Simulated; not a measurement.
## TiSi (model cell, started as CsCl type): following an unstable mode

Wanted: the energy along a soft mode of TiSi (model cell, started as CsCl type) and the structure at the end.

Program: an electronic-structure code. Level of theory: DFT PBEsol, scalar-relativistic, plane waves, PAW. Results are calculated unless marked as measured.

This is a report of a sequence of runs, with most program output left out.

The structure was built from a prototype and need not be the compound's stable phase.

## (1) Starting point

Symmetry: Pm-3m, No. 221, cubic system. The conventional cell has a = 3.079 Å, b = 3.079 Å, c = 3.079 Å, α = 90.00°, β = 90.00°, γ = 90.00°. Nearest to Ti lie 8 Si at 2.67 Å. Nearest to Si lie 8 Ti at 2.67 Å. Farther neighbours are not listed.

Structure file:

```cif
data_structure
_symmetry_space_group_name_H-M 'P 1'
_symmetry_Int_Tables_number 1
_cell_length_a 3.0785
_cell_length_b 3.0785
_cell_length_c 3.0785
_cell_angle_alpha 90.000
_cell_angle_beta 90.000
_cell_angle_gamma 90.000
_cell_volume 29.18
loop_
_atom_site_label
_atom_site_type_symbol
_atom_site_fract_x
_atom_site_fract_y
_atom_site_fract_z
_atom_site_occupancy
Ti1 Ti 0.00000 0.00000 0.00000 1
Si2 Si 0.50000 0.50000 0.50000 1
```

## (2) Phonons on a q mesh

The cell comes from relaxations at this level that are not shown. Stability and thermal properties need the whole zone. Linear response on a 4×4×4 q mesh gives force constants as far as a supercell of that size would.

input.yaml reads:

```yaml
crystal:
  lattice:
    - [3.0785452698, 0.0, 0.0]
    - [0.0, 3.0785452698, 0.0]
    - [0.0, 0.0, 3.0785452698]
  atoms:
    - { symbol: Ti, position: [0.0, 0.0, 0.0] }
    - { symbol: Si, position: [0.5, 0.5, 0.5] }
kpoints:
  mp_grid: { grid: [12, 12, 12] }
hamiltonian:
  xc: pbesol
scf:
  occupations: { method: methfessel_paxton, width: 0.15 }
output:
  eigenvalues: true
phonons:
  method: dfpt
  qmesh: [4, 4, 4]
  temperatures: { t_max: 1000, t_step: 50 }
  qpath:
    path:
      - [[0.0, 0.0, 0.0], [0.0, 0.5, 0.0], [0.5, 0.5, 0.0], [0.0, 0.0, 0.0], [0.5, 0.5, 0.5], [0.0, 0.5, 0.0]]
      - [[0.5, 0.5, 0.5], [0.5, 0.5, 0.0]]
    npoints: 10
```

Launch:

```sh
$ dft run input.yaml --threads 4 --pin off --max-ram 7168MiB --backend cpu --events-out ev --progress --plain --runs-dir out
```

Wall time 2 min (4 threads of Arm Neoverse V2, shared host); peak memory 1.2 GiB; 7.5 min of CPU time.

Numbers from this step:

* volume per atom: 14.59 Å³
* gap on the k-mesh: 0 eV
* sum-rule residual before enforcement: 8.26e-6 eV/Å²
* lowest frequency on the path: -193.6 cm⁻¹
* point group: m-3m
* highest frequency on the path or at a solved wavevector: 304.8 cm⁻¹
* highest optical mode at the zone centre (no LO-TO term): 275.6 cm⁻¹
* lowest optical zone-centre mode: 275.6 cm⁻¹
* lowest mode on the q mesh (acoustic modes at Γ apart): -193.6 cm⁻¹

Frequencies (cm⁻¹) solved at each irreducible wavevector; negative means imaginary. Frequencies by wavevector, by row:

```csv
q in reciprocal lattice units,star,mode 1,mode 2,mode 3,mode 4,mode 5,mode 6
0 0 0,1,0,0,0,275.6,275.6,275.6
0 0 0.25,6,-119.4,-119.4,-108,261.2,261.2,279
0 0 -0.5,3,-114.3,-114.3,167,181.8,188.5,188.5
0 0.25 0.25,12,-193.6,-56.3,148.6,182.6,253.7,301.2
0 0.25 -0.5,12,-140.4,-94.8,107.8,203.6,266.8,271.4
0 -0.5 -0.5,3,-191.4,-191.4,130.6,176,304.8,304.8
0.25 0.25 0.25,8,-146,-146,83.8,242.2,264.8,264.8
0.25 0.25 -0.5,12,-127.2,-111.7,128.7,175.9,265.8,274.1
0.25 -0.5 -0.5,6,-110.2,-110.2,158,173.7,256.5,256.5
-0.5 -0.5 -0.5,1,80.9,80.9,80.9,164.6,164.6,164.6
```

Interpolated from a 4×4×4 q mesh. The phonon branches at the labelled points (cm⁻¹):

```csv
point,branch 1,branch 2,branch 3,branch 4,branch 5,branch 6
Γ,0,0,0,276,276,276
halfway,-119,-119,-108,261,261,279
X,-114,-114,167,182,188,188
halfway,-140,-95,108,204,267,271
M,-191,-191,131,176,305,305
halfway,-194,-56,149,183,254,301
Γ,0,0,0,276,276,276
halfway,-146,-146,84,242,265,265
R,81,81,81,165,165,165
halfway,-127,-112,129,176,266,274
X,-114,-114,167,182,188,188
jump to R,81,81,81,165,165,165
halfway,-110,-110,158,174,256,256
M,-191,-191,131,176,305,305
```

Symmetry leaves 10 wavevectors to solve. The lowest mode among them, the acoustic zeros apart, lies at q = (0, 0.25, 0.25) and is imaginary, 193.6i cm⁻¹, so the energy falls along it.

## (3) The mode frozen in, largest atomic shift 0 Å

The mode followed lies at q = (0, -0.5, -0.5) with frequency 191.4i cm⁻¹ and is 2-fold degenerate, one of the unstable modes though not the softest. At small amplitude the distorted cell has space group no. 51 by a symmetry search on the positions. The undistorted cell that holds it gives the zero of energy on the same k mesh.

System of this step: TiSi (model cell, started as CsCl type). It takes space group Pm-3m (No. 221, cubic). Conventional cell: a = 3.079 Å, b = 3.079 Å, c = 3.079 Å, α = 90.00°, β = 90.00°, γ = 90.00°. Nearest to Ti lie 8 Si at 2.67 Å. Nearest to Si lie 8 Ti at 2.67 Å. Farther neighbours are not listed.

input.yaml reads:

```yaml
crystal:
  lattice:
    - [-3.0785452698, 0.0, 0.0]
    - [0.0, -3.0785452698, -3.0785452698]
    - [0.0, -3.0785452698, 3.0785452698]
  atoms:
    - { symbol: Ti, position: [0.0, 0.0, 0.0] }
    - { symbol: Ti, position: [0.0, 0.5, 0.5] }
    - { symbol: Si, position: [0.5, 0.0, 0.5] }
    - { symbol: Si, position: [0.5, 0.5, 0.0] }
kpoints:
  mp_grid: { grid: [12, 8, 8] }
hamiltonian:
  xc: pbesol
scf:
  occupations: { method: methfessel_paxton, width: 0.15 }
output:
  forces: true
  stress: true
  eigenvalues: true
```

Wall time 1.4 s (4 threads); peak memory 0.41 GiB; 5.2 s of CPU time.

Numbers from this step:

- pressure: -0.02338 GPa
- energy from the undistorted cell: 0 meV/atom

The run ends at a pressure of -0.02 GPa.

## (4) The mode frozen in, largest atomic shift 0.32 Å

The atoms are moved along the unstable eigenvector, the largest shift by 0.32 Å, with the cell fixed.

input.yaml, the sections that differ from step 3:

```yaml
crystal:
  lattice:
    - [-3.0785452698, 0.0, 0.0]
    - [0.0, -3.0785452698, -3.0785452698]
    - [0.0, -3.0785452698, 3.0785452698]
  atoms:
    - { symbol: Ti, position: [0.0, 0.0544270569, 0.0] }
    - { symbol: Ti, position: [0.0, 0.4455729431, 0.5] }
    - { symbol: Si, position: [0.5, -0.0735003549, 0.5] }
    - { symbol: Si, position: [0.5, 0.5735003549, 0.0] }
# kpoints, hamiltonian, scf, output: as in step 3
```

Wall time 2.3 s (4 threads); peak memory 0.46 GiB; 8.4 s of CPU time.

Numbers from this step:

```yaml
pressure: -1.780 GPa
energy_from_the_undistorted_cell: -74.47 meV/atom
```

The energy, extrapolated to zero smearing, is -74.47 meV/atom against the undistorted cell.

The run ends at a pressure of -1.78 GPa, with forces up to 0.27 eV/Å.

## (5) Energy along the mode, all amplitudes (two of the runs are shown above)

An imaginary frequency means negative curvature, so the energy should fall and then rise again as anharmonic terms take over.

Numbers from this step:

| Quantity | Value |
| --- | --- |
| depth at the lowest point sampled | 74.47 meV/atom |
| largest atomic shift at that point | 0.32 Å |

The energy from the parent by largest atomic shift:

```csv
largest atomic shift (Å),energy from the parent (meV/atom)
0.000,0
0.040,-3.02
0.080,-11.5
0.140,-30.3
0.220,-57.9
0.320,-74.5
0.450,-37.4
0.600,103
```

Displacement at unit largest shift by atom:

```csv
atom,x (Å),y (Å),z (Å),size
Ti1,0.000,-0.524,-0.524,0.741
Ti2,0.000,0.524,0.524,0.741
Si3,0.000,0.707,0.707,1.000
Si4,0.000,-0.707,-0.707,1.000
```

The lowest of the steps tried is at 0.32 Å, 74.5 meV/atom below the parent; the bottom of the well need not coincide with a step.

## (6) Relaxing from the distorted cell

Starting from the lowest point found, all atoms and the cell are let go, so that strain and other modes of the same symmetry can join in.

input.yaml: that of step 4 with these lines changed.

```diff
@@ -20 +20,6 @@
   eigenvalues: true
+relax:
+  adjacent_minimum: "off"
+  f_tol: 0.002
+  max_steps: 120
+  cell: { stress_tol: 0.03 }
```

Wall time 35 s (4 threads); peak memory 0.49 GiB; 2.2 min of CPU time.

The steps of the relaxation:

```csv
step,energy less that of the first step (eV),largest force component (eV/Å),pressure (GPa),volume (Å³)
1,0.0000,0.1915,-1.78,58.35
2,-0.0533,0.0150,1.06,57.12
3,-0.1159,0.3892,6.28,55.30
4,-0.1858,0.4008,6.88,55.02
5,-0.3520,0.0991,3.72,55.59
6,-0.3649,0.2250,0.55,56.93
7,-0.3719,0.1088,-2.24,57.67
8,-0.3838,0.0200,1.25,56.29
9,-0.3858,0.0072,-0.28,56.90
10,-0.3859,0.0008,0.01,56.79
11*,-0.3876,0.0013,0.09,56.79
12,-0.3876,0.0002,0.00,56.83
13*,-0.3877,0.0001,0.00,56.83
```

Relaxation steps marked * repeat the geometry before them on a plane-wave basis chosen anew for their cell, so energy and pressure can jump there.

The run keeps the 8 symmetry operations that it works with, so distortions that break them were not tested.

```csv
cell as run,before,after,change
a (Å),3.079,2.658,-13.7 %
b (Å),4.354,4.626,+6.3 %
c (Å),4.354,4.622,+6.2 %
volume (Å³/atom),14.59,14.21,-2.6 %
```

The atoms that moved most (Å, as changes of fractional coordinates times the final cell):

```csv
atom,dx,dy,dz,length
Ti2,0.000,0.042,0.042,0.060
Ti1,0.000,-0.042,-0.042,0.060
Si4,0.000,-0.005,-0.005,0.007
Si3,0.000,0.005,0.005,0.007
```

Final coordinates:

```xyz
4
Lattice="-2.6580 0.0000 0.0000 0.0000 -3.2712 -3.2712 0.0000 -3.2680 3.2680" Properties=species:S:1:pos:R:3 pbc="T T T"
Ti    0.0000   -0.2205   -0.2205
Ti    0.0000   -3.0490    0.2189
Si   -1.3290   -1.3883    1.8796
Si   -1.3290   -1.8812   -1.8812
```

This step gave:

| Quantity | Value |
| --- | --- |
| pressure | 0.002744 GPa |
| volume per atom | 14.21 Å³ |

The distorted start has space group Pmma; the relaxation ends in Pmma.

## (7) Modes of the new phase, k-mesh 12×8×8

A relaxed structure may still be a saddle point, so its zone-centre modes are computed. No field response is asked, since the mesh shows no gap.

input.yaml, the sections that differ from step 6:

```yaml
crystal:
  lattice:
    - [-2.6579933792, 0.0, 0.0]
    - [0.0, -3.2711502885, -3.2711502885]
    - [0.0, -3.2679601402, 3.2679601402]
  atoms:
    - { symbol: Ti, position: [0.0, 0.0674124459, 0.0] }
    - { symbol: Ti, position: [0.0, 0.4325875541, 0.5] }
    - { symbol: Si, position: [0.5, -0.0751018057, 0.5] }
    - { symbol: Si, position: [0.5, 0.5751018057, 0.0] }
output:
  eigenvalues: true
phonons:
  method: dfpt
# kpoints, hamiltonian, scf: as in step 6
# relax: removed
```

It took 31 s on 4 threads; peak memory 1.3 GiB; 1.9 min of CPU time.

Numbers from this step:

* sum-rule residual before enforcement: 8.44e-6 eV/Å²
* point group: mmm
* highest optical mode at the zone centre (no LO-TO term): 356.7 cm⁻¹
* lowest optical zone-centre mode: -71.98 cm⁻¹

Patterns of degenerate modes are one choice out of their space. Modes at Γ, with each element's share of the kinetic energy (negative means imaginary):

```csv
mode,frequency (cm⁻¹),symmetry,Ti %,Si %
1,-72.0,B3g,99,1
2,-57.2,B2g,51,49
3,0.0,acoustic,63,37
4,0.0,acoustic,63,37
5,0.0,acoustic,63,37
6,95.0,Ag,76,24
7,207.7,B3g,1,99
8,232.3,B2u,37,63
9,263.7,B3u,37,63
10,324.8,B2g,49,51
11,347.3,Ag,24,76
12,356.7,B1u,37,63
```

Displacements in mode 1 (-72.0 cm⁻¹), the largest set to 1:
```
Ti1  1.00  0.00  0.00
Ti2 -1.00  0.00  0.00
Si3 -0.11  0.00  0.00
Si4  0.11  0.00  0.00
```

Displacements in mode 10 (324.8 cm⁻¹), the largest set to 1:
```
Ti1  0.00  0.75 -0.75
Ti2  0.00 -0.75  0.75
Si3  0.00 -1.00  1.00
Si4  0.00  1.00 -1.00
```

Before it was imposed, the acoustic sum rule was missed by 8.4e-6 eV/Å². Small misses are needed for a sound result but don't prove that mesh and cutoff are converged. The lowest optical mode is imaginary, 72.0i cm⁻¹, so the energy falls along it.

## (8) Results

| Item | Value |
| --- | --- |
| unstable mode of the parent | q = (0, -0.5, -0.5), 191i cm⁻¹ |
| depth at the lowest point sampled | 74.5 meV/atom |
| largest atomic shift at that point | 0.32 Å |
| space group reached (within 0.01 Å) | Pmma |
| energy gained over the parent (first relaxation, on the mesh of the frozen mode) | 171 meV/atom |
| volume per atom, phase reached | 14.2 Å³ |
| lowest optical zone-centre mode, phase reached | -72.0 cm⁻¹ |
| highest optical mode at the zone centre (no LO-TO term), phase reached | 357 cm⁻¹ |

What this shows: Along this mode the structure falls into Pmma, 171 meV/atom below the parent. At the parent's cell the well is 74.47 meV/atom deep on the steps tried, with its lowest point at a shift of 0.32 Å. Relaxing atoms and cell changes the gain by +96.89 meV/atom against the lowest step (energies at zero smearing). The new phase still has an imaginary mode at the zone centre of its cell, so it is a saddle point on the way to a lower structure. Of the 4 patterns followed to their end from this parent, this one ends 98.8 meV/atom above the lowest, Cmmm. Each path keeps the symmetry of its pattern, so a lower phase may lie along a pattern not tried. With no gap, or one that is small against the smearing, the frequencies hang on the k mesh and the smearing, most of all near Kohn anomalies. The starting cell was built on a prototype and not taken from a measurement, so the phase need not exist.

[Logs are printed without paths, hosts, clocks, repeated set-up lines and the standing remarks that a program may print on its own settings, such as how far it seeks lower states.]

[Hosts, paths, dates, database ids (printed as entryN), source tags and the programs' standing remarks are cut or masked in the printed files.]
